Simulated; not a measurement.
**What other settings do to the phonons of SbP (model cell, started as layered BN type)**

Aim: a phonon run on SbP (model cell, started as layered BN type) at the usual settings, then tests of other inputs against it.

Program: an electronic-structure code. Level of theory: DFT LDA, scalar-relativistic, plane waves, PAW. Results are calculated unless marked as measured.

The structure was built from a prototype and need not be the compound's stable phase.

### Step 1. Starting point

Symmetry: P6_3/mmc, No. 194, hexagonal system. Conventional cell: a = 4.652 Å, b = 4.652 Å, c = 5.549 Å, α = 90.00°, β = 90.00°, γ = 120.00°. Nearest to Sb lie 5 P at 2.69 to 2.77 Å. Nearest to P lie 5 Sb at 2.69 to 2.77 Å. Farther neighbours are not listed.

Structure file:

```cif
data_structure
_symmetry_space_group_name_H-M 'P6_3/mmc'
_symmetry_Int_Tables_number 194
_cell_length_a 4.6518
_cell_length_b 4.6518
_cell_length_c 5.5487
_cell_angle_alpha 90.000
_cell_angle_beta 90.000
_cell_angle_gamma 120.000
_cell_volume 103.98
loop_
_atom_site_label
_atom_site_type_symbol
_atom_site_symmetry_multiplicity
_atom_site_Wyckoff_symbol
_atom_site_fract_x
_atom_site_fract_y
_atom_site_fract_z
_atom_site_occupancy
Sb1 Sb 2 c 0.33333 0.66667 0.25000 1
P1 P 2 d 0.66667 0.33333 0.25000 1
```

### Step 2. Modes at Γ

The cell comes from relaxations at this level that are not shown. The zone centre comes first: it holds the modes that light can see, as far as symmetry allows. No field response is asked, since the mesh shows no gap.

input.yaml

```yaml
crystal:
  lattice:
    - [4.6517605951, -3.0644e-06, 0.0]
    - [-2.3258776437, 4.0285443799, 0.0]
    - [0.0, 0.0, 5.5486638842]
  atoms:
    - { symbol: Sb, position: [0.3333333333, 0.6666666667, 0.25] }
    - { symbol: Sb, position: [0.6666666667, 0.3333333333, 0.75] }
    - { symbol: P, position: [0.6666666667, 0.3333333333, 0.25] }
    - { symbol: P, position: [0.3333333333, 0.6666666667, 0.75] }
kpoints:
  mp_grid: { grid: [10, 10, 6] }
hamiltonian:
  xc: lda
scf:
  occupations: { method: methfessel_paxton, width: 0.15 }
output:
  eigenvalues: true
phonons:
  method: dfpt
```

Launch:

```
$ dft run input.yaml --threads 4 --pin off --max-ram 7168MiB --backend cpu --events-out ev --progress --plain --runs-dir out
```

Numbers of over 12 decimals in the logs are rounded to 6 here.

Output:

```text
Engine: dft, aarch64-unknown-linux-gnu
Pseudopotentials: kind: paw
Pseudopotential: Sb, paw, valence charge 15, recommended cutoff 420 eV (normal), Sb.paw
Pseudopotential: P, paw, valence charge 5, recommended cutoff 420 eV (normal), P.paw
Functional definition: SPW92
  exchange = slater_x
  correlation = pw_c
Crystal: 4 atoms, lattice volume = 103.981 Å³
Basis set: ecut = 420 eV, 2029 PW (Γ), exchange–correlation on 64×64×80 points (8 copies of the dense FFT grid, shifted against one another)
Bands: 24, of which v1, the nominal top of the filled ones, is band 20 counted from 1 (19 counted from 0)
Symmetry: 24 space group operations
k-points: 172 of 600 (irreducible under 2 space group operations, time reversal used)
Non-local potential: Sb, projectors of the file, l = 0: 2, l = 1: 2, l = 2: 2, l = 3: 2
Non-local potential: P, projectors of the file, l = 0: 2, l = 1: 2, l = 2: 2
PAW form: soft (Blöchl's): semilocal exchange-correlation on the pseudo side does not see the compensation charge
PAW frozen core: Sb, regenerated for the run's functional, and the local potential with it (the file was generated under x = pbe(κ = 0.804, μ = 0.219515), c = pbe(β = 0.066725))
PAW frozen core: P, regenerated for the run's functional, and the local potential with it (the file was generated under x = pbe(κ = 0.804, μ = 0.219515), c = pbe(β = 0.066725))
PAW one-centre angular grid: Sb, 590 points (default); XC on 64 Gauss nodes
PAW one-centre angular grid: P, 110 points (default); XC on 64 Gauss nodes
Initial density: superposition of atomic densities (neutral atoms: chi_scale 0, normalization atom), corrected by the library's trained network
Initial wavefunctions: pseudopotential atomic-orbital guess
Functional: x = slater, c = lda
SCF iter   1: F=—  HF=-14122.346336 eV  |F-HF|=—  |Δ(HF+E_count)|=         —  Δρ=6.49e-3  dr2=4.44e-2  ethr=1.77e-3  ⟨swp⟩=8.4  Hψ=47101  notcnv=0
automatic band count: the SCF goes on with 28 bands, as 24 were too few: they end inside the smearing window of the response
preconditioner: auto → LDOS  [metal: Δε(μ)=0.035 eV  Ē_g=9.250 eV  σ=0.150 eV  W_gap=0.20  n_scr=22 (ndim 8)  ℏωp=16.3 eV  f_vac=0.049  D(μ)=2.00/eV (n_scr^D=8)  β→1.0]
SCF iter   2: F=—  HF=-14122.329713 eV  |F-HF|=—  |Δ(HF+E_count)|=   1.66e-2  S|Δr|=    0.00e0  Δρ=7.61e-4  dr2=5.64e-4  ethr=1.11e-4  ⟨swp⟩=2.5  Hψ=7703  notcnv=0
SCF iter   3: F=—  HF=-14122.329537 eV  |F-HF|=—  |Δ(HF+E_count)|=   1.76e-4  S|Δr|=    0.00e0  Δρ=4.58e-4  dr2=1.46e-4  ethr=1.41e-6  ⟨swp⟩=2.4  Hψ=8110  notcnv=0
SCF iter   4: F=—  HF=-14122.329448 eV  |F-HF|=—  |Δ(HF+E_count)|=   8.95e-5  S|Δr|=    0.00e0  Δρ=7.26e-5  dr2=6.34e-6  ethr=3.65e-7  ⟨swp⟩=2.0  Hψ=7913  notcnv=0
SCF iter   5: F=—  HF=-14122.329445 eV  |F-HF|=—  |Δ(HF+E_count)|=   2.70e-6  S|Δr|=    0.00e0  Δρ=1.40e-5  dr2=3.48e-7  ethr=1.59e-8  ⟨swp⟩=2.1  Hψ=7973  notcnv=0
SCF iter   6: F=—  HF=-14122.329445 eV  |F-HF|=—  |Δ(HF+E_count)|=   2.24e-7  S|Δr|=    0.00e0  Δρ=2.00e-6  dr2=6.82e-9  ethr=8.71e-10  ⟨swp⟩=2.1  Hψ=5645  notcnv=0
SCF iter   7: F=—  HF=-14122.329445 eV  |F-HF|=—  |Δ(HF+E_count)|=  9.33e-10  S|Δr|=    0.00e0  Δρ=3.99e-7  dr2=2.97e-10  ethr=1.71e-11  ⟨swp⟩=2.2  Hψ=6380  notcnv=0
SCF iter   8: F=-14122.329445 eV  HF=-14122.329445 eV  |F-HF|=1.82e-12  |Δ(HF+E_count)|=  3.09e-11  S|Δr|=    0.00e0  Δρ=8.62e-8  dr2=6.96e-12  ethr=1.00e-12  ⟨swp⟩=11.0  Hψ=32037  notcnv=0
SCF 1 converged in 8 iterations: F = -14122.329445 eV  dr2 = 6.96e-12
  greatest PAW one-centre occupation: 0.998 electrons in one spin orbital (limit 2), on the Sb atom at site 1 (counted from 0), in its partial waves of l = 2
DFPT response loops at Γ: preconditioner auto → Kerker (q_TF=auto, 2.327 Å⁻¹) (partly filled bands, converged f_vac=0.050); β = 1.00, the filter's whole step (`scf.mixing.beta` (0.50) is not read by the response loops under this deck's `scf.mixing.preconditioner`; to damp them name `kerker` or `kerker_dos`, under which they read `scf.mixing.beta`, and type it under 1.00, their step now; both keys bind the ground state too); Broyden in place of MSR1
SCF converged after 8 iterations
Stability not checked: this state was not tested for a lower state beside it, because cold or Methfessel-Paxton smearing, or corrected tetrahedra, fill the levels in a way that the test cannot read (fill_not_monotonic; see scf.lower_state_search)
Free energy (F): -14122.329445 eV
Harris-Foulkes:  -14122.329445 eV  (|F-HF|=1.82e-12)
Internal energy: -14122.330658 eV  (E = F + TS)
E sigma→0 (E₀):  -14122.329748 eV
Entropy (-TS):   0.001214 eV (0.303 meV/atom)
Fermi energy:    8.169121 eV
Step filling:    the computed levels leave a gap of 0.0000 eV = 0.0 smearing widths at the electron count; against every level under it full and every level over it empty, smearing changes F+E_penalty+E_count by -0.064 meV and its σ→0 estimate by -0.368 meV
--- Per-component energies (eV) ---
  E_band       = -379.107780
  E_kinetic    = 556.239699
  E_local      = -3758.081317  (includes V_loc(G=0)·N_el)
  E_nonlocal   = 803.458009
  E_hartree    = 1670.316013
  E_xc         = -397.547817
  E_vxc        = -315.666984  (∫ρ·V_xc dr)
  E_paw        = -9932.518590  (= ΣΔE_a)
  E_vpaw       = -1005.689312  (= ΣTr[D̂ρ^β])
  E_aug_tail   = 0.000002  (compensation charges beyond the density's cutoff)
  E_ewald      = -3065.549007
  E_core_change = 1.352350  (= ΣΔE_core)
  E_smearing   = 0.001214  (= −TS)
  E_closure    = -0.000000  (closes the sum)
  Σ components = -14122.329445   (vs F -14122.329445, Δ=0.00e0)
--- Band table (eV; the first three rows and the last of 172) ---
  k-point 0: bands = [... 16 lower, 4.0149, 5.8940, 5.9704, 5.9704, 7.9175, 7.9175, 10.5657, 10.5657, ... 4 higher]
  k-point 1: bands = [... 16 lower, 3.7811, 5.7491, 5.7491, 6.8780, 8.0044, 8.0044, 10.2325, 10.2325, ... 4 higher]
  k-point 2: bands = [... 16 lower, 4.1078, 5.2155, 5.2155, 8.1854, 8.3093, 8.3093, 9.0694, 9.5360, ... 4 higher]
  k-point 171: bands = [... 16 lower, 4.5578, 4.7408, 6.3283, 8.3213, 8.9599, 10.7575, 11.3207, 11.8128, ... 4 higher]
--- Phonons (Γ-DFPT): 4 representative perturbations + reference, on 172 of 600 k-points (Σ response iterations 12) ---
  k mesh reduced under 2 symmetry operations, with k and −k counted as one. Each operation leaves every solved perturbation unchanged. A smaller set is not used because it would not reduce the number of displacements times k-points to solve
  ASR residual: 4.595e-5 → 0.000e0 eV/Å²; symmetrization residual: 9.566e-5 eV/Å²
  ASR residual per site (eV/Å²): 4.60e-5 4.60e-5 2.23e-5 2.23e-5
  Γ frequencies (cm⁻¹): -165.72 0.00 0.00 0.00 19.59 19.59 91.84 152.82 152.82 184.06 184.06 246.79
  non-analytic LO–TO correction: not included (Born effective charges unavailable; polar crystals: no LO–TO splitting at Γ)
```

Elapsed: 99 s, on 4 threads of Arm Neoverse N1, shared host; peak memory 1.7 GiB; 6.2 min of CPU time.

Reading the cycles: dr2 is the Hartree energy of the density residual (eV), the measure of convergence; HF is the Harris–Foulkes estimate of the energy, which meets the free energy F at convergence.

Numbers from this step:

```
volume per atom                                         : 26.00 Å³
gap on the k-mesh                                       : 0 eV
sum-rule residual before enforcement                    : 4.60e-5 eV/Å²
point group                                             : 6/mmm
highest optical mode at the zone centre (no LO-TO term) : 246.8 cm⁻¹
lowest optical zone-centre mode                         : -165.7 cm⁻¹
```

Patterns of degenerate modes are one choice out of their space. Modes at Γ, with each element's share of the kinetic energy (negative means imaginary):

| mode | frequency (cm⁻¹) | symmetry | Sb % | P % |
| --- | --- | --- | --- | --- |
| 1 | -165.7 | A2u | 20 | 80 |
| 2 | 0.0 | acoustic | 80 | 20 |
| 3 | 0.0 | acoustic | 80 | 20 |
| 4 | 0.0 | acoustic | 80 | 20 |
| 5 | 19.6 | E2g | 97 | 3 |
| 6 | 19.6 | E2g | 97 | 3 |
| 7 | 91.8 | B1g | 91 | 9 |
| 8 | 152.8 | E2g | 3 | 97 |
| 9 | 152.8 | E2g | 3 | 97 |
| 10 | 184.1 | E1u | 20 | 80 |
| 11 | 184.1 | E1u | 20 | 80 |
| 12 | 246.8 | B1g | 9 | 91 |

Displacements in mode 1 (-165.7 cm⁻¹), the largest set to 1:
```
Sb1  0.00  0.00 -0.25
Sb2  0.00  0.00 -0.25
P3   0.00  0.00  1.00
P4   0.00  0.00  1.00
```

Displacements in mode 8 (152.8 cm⁻¹), the largest set to 1:
```
Sb1  0.00 -0.09  0.00
Sb2  0.00  0.09  0.00
P3   0.00  1.00  0.00
P4   0.00 -1.00  0.00
```

Before it was imposed, the acoustic sum rule was missed by 4.6e-5 eV/Å². Small misses are needed for a sound result but don't prove that mesh and cutoff are converged. The lowest optical mode is imaginary, 165.7i cm⁻¹, so the energy falls along it.

### Step 3. The dispersion

The mesh has a single point along some directions, so zone-edge points there are not solved. Linear response on a 2×2×1 q mesh gives force constants as far as a supercell of that size would.

input.yaml, as its differences from that of step 2:

```diff
@@ -20 +20,9 @@
   method: dfpt
+  qmesh: [2, 2, 1]
+  temperatures: { t_max: 1000, t_step: 50 }
+  qpath:
+    path:
+      - [[0.0, 0.0, 0.0], [0.5, 0.0, 0.0], [0.33333333, 0.33333333, 0.0], [0.0, 0.0, 0.0], [0.0, 0.0, 0.5], [0.5, 0.0, 0.5], [0.33333333, 0.33333333, 0.5], [0.0, 0.0, 0.5]]
+      - [[0.5, 0.0, 0.5], [0.5, 0.0, 0.0]]
+      - [[0.33333333, 0.33333333, 0.5], [0.33333333, 0.33333333, 0.0]]
+    npoints: 10
```

Output:

```text
[...]
Crystal: 4 atoms, lattice volume = 103.981 Å³
Basis set: ecut = 420 eV, 2029 PW (Γ), exchange–correlation on 64×64×80 points (8 copies of the dense FFT grid, shifted against one another)
Bands: 24, of which v1, the nominal top of the filled ones, is band 20 counted from 1 (19 counted from 0)
Symmetry: 24 space group operations
k-points: 56 of 600
[...]
SCF iter   1: F=—  HF=-14122.346411 eV  |F-HF|=—  |Δ(HF+E_count)|=         —  Δρ=6.48e-3  dr2=4.44e-2  ethr=1.77e-3  ⟨swp⟩=8.4  Hψ=15311  notcnv=0
[...]
SCF iter   8: F=-14122.329445 eV  HF=-14122.329445 eV  |F-HF|=0.00e0  |Δ(HF+E_count)|=  2.18e-11  S|Δr|=    0.00e0  Δρ=8.71e-8  dr2=7.00e-12  ethr=1.00e-12  ⟨swp⟩=10.8  Hψ=10255  notcnv=0
SCF 1 converged in 8 iterations: F = -14122.329445 eV  dr2 = 7.00e-12
[...]
phonons: the bands overlap, so this run is a metal and interpolates without the dipole-dipole term. If the crystal is really an insulator or semiconductor, its LO-TO splitting is missing
NSCF: frozen V_eff on 56 k-points
WARN: eigensolver did not converge in 10 slots of this pass, the one above among them; of largest residual over every band (k=52): 1 band(s) unlocked (lowest unlocked band 27, counted from 0; max residual 5.03e-3 eV among the unlocked bands, 5.03e-3 eV over every band); of lowest unlocked band (k=12): band 27
[...]
DFPT response loops at q = (0, 0, 0) (fractional): preconditioner auto → Kerker (q_TF=auto, 2.327 Å⁻¹) (partly filled bands, converged f_vac=0.050); β = 1.00, the filter's whole step (`scf.mixing.beta` (0.50) is not read by the response loops under this deck's `scf.mixing.preconditioner`; to damp them name `kerker` or `kerker_dos`, under which they read `scf.mixing.beta`, and type it under 1.00, their step now; both keys bind the ground state too); Broyden in place of MSR1
[...]
SCF converged after 8 iterations
[...]
Free energy (F): -14122.329445 eV
[...]
Internal energy: -14122.330658 eV  (E = F + TS)
E sigma→0 (E₀):  -14122.329748 eV
Entropy (-TS):   0.001214 eV (0.303 meV/atom)
Fermi energy:    8.169121 eV
[...]
--- Band table (eV; the first three rows and the last of 56) ---
  k-point 0: bands = [... 16 lower, 4.0149, 5.8940, 5.9704, 5.9704, 7.9175, 7.9175, 10.5657, 10.5657, ... 4 higher]
  k-point 1: bands = [... 16 lower, 3.7811, 5.7491, 5.7491, 6.8780, 8.0044, 8.0044, 10.2325, 10.2325, ... 4 higher]
  k-point 2: bands = [... 16 lower, 4.1078, 5.2155, 5.2155, 8.1854, 8.3093, 8.3093, 9.0694, 9.5360, ... 4 higher]
  k-point 55: bands = [... 16 lower, 6.9414, 6.9414, 8.0113, 8.0113, 8.8033, 8.8033, 9.3766, 9.3766, ... 4 higher]
--- Phonons (Γ-DFPT): 4 representative perturbations + reference (Σ response iterations 12) ---
  ASR residual: 2.972e-5 → 0.000e0 eV/Å²; symmetrization residual: 3.558e-5 eV/Å²
  ASR residual per site (eV/Å²): 2.97e-5 2.97e-5 2.48e-5 2.48e-5
[...]
--- Phonons (arbitrary-q DFPT): 2 irreducible q on the 2×2×1 mesh ---
  q = [0.0000, 0.0000, 0.0000] (star 1, of the zone-centre solve; hermiticity 1.60e-5, symmetrization 3.14e-7): -165.72 -0.00 -0.00 0.00 19.59 19.59 91.84 152.82 152.82 184.06 184.06 246.79
  q = [0.0000, -0.5000, 0.0000] (star 3, 6 solved perturbations in 1080 linear systems a pass and spin channel, the states on 208 of 600 k-point pairs; hermiticity 8.73e-5, symmetrization 1.23e-5): -80.28 54.18 56.92 61.80 76.33 92.17 101.40 118.64 152.57 153.26 167.57 208.36
  sum rule: each row above includes the acoustic sum rule's correction from the zone centre's row sums; it moved no ω² by more than (0.47 cm⁻¹)²
  mesh force constants: q→R imaginary residual 1.24e-17; ASR residual 2.972e-5 → 0.000e0 eV/Å²; symmetrization residual 3.553e-15 eV/Å²
  interpolated dispersion: 93 rows × 12 modes
  density of states and harmonic sums: on the 16×16×11 q-mesh, interpolated from the force constants of a 2×2×1 supercell (no non-analytic term)
  largest difference from the sums on the solved wave vectors: F 2.09e-1 eV, S 2.88e-4 and C_V 8.26e-5 eV/K
  zero-point energy: 0.075909 eV/cell   skipped modes (ω ≤ 0): 165, of them read as no rigid motion or as one in doubt: 162 (8.239e-1 modes/cell left out, lowest -165.72 cm⁻¹)   left out of the sums: 6.87e-2 of the cell's modes: C_V's classical limit lies that fraction below 3 k_B per atom; for a crystal, a wire or a layer, F and S can be off by more, and a phonons.interpolated_qmesh denser along its periods is the remedy for the sampling
```

It took 3.4 min on 4 threads; peak memory 1.6 GiB.

Numbers from this step:

| Property | Result |
| --- | --- |
| sum-rule residual before enforcement | 2.97e-5 eV/Å² |
| lowest mode on the q mesh (acoustic modes at Γ apart) | -165.7 cm⁻¹ |
| highest frequency at a solved wavevector (no LO-TO term at Γ) | 246.8 cm⁻¹ |

Frequencies (cm⁻¹) solved at each irreducible wavevector; negative means imaginary. Frequencies by wavevector, by row:

| q in reciprocal lattice units | star | mode 1 | mode 2 | mode 3 | mode 4 | mode 10 | mode 11 | mode 12 |
| --- | --- | --- | --- | --- | --- | --- | --- | --- |
| 0 0 0 | 1 | -165.7 | 0 | 0 | 0 | 184.1 | 184.1 | 246.8 |
| 0 -0.5 0 | 3 | -80.3 | 54.2 | 56.9 | 61.8 | 153.3 | 167.6 | 208.4 |

Symmetry leaves 2 wavevectors to solve. The lowest mode among them, the acoustic zeros apart, lies at Γ and is imaginary, 165.7i cm⁻¹, so the energy falls along it.

[end of part 1 of 2]

[Logs are printed without paths, hosts, clocks, repeated set-up lines and the standing remarks that a program may print on its own settings, such as how far it seeks lower states.]

[Hosts, paths, dates, database ids (printed as entryN), source tags and the programs' standing remarks are cut or masked in the printed files.]
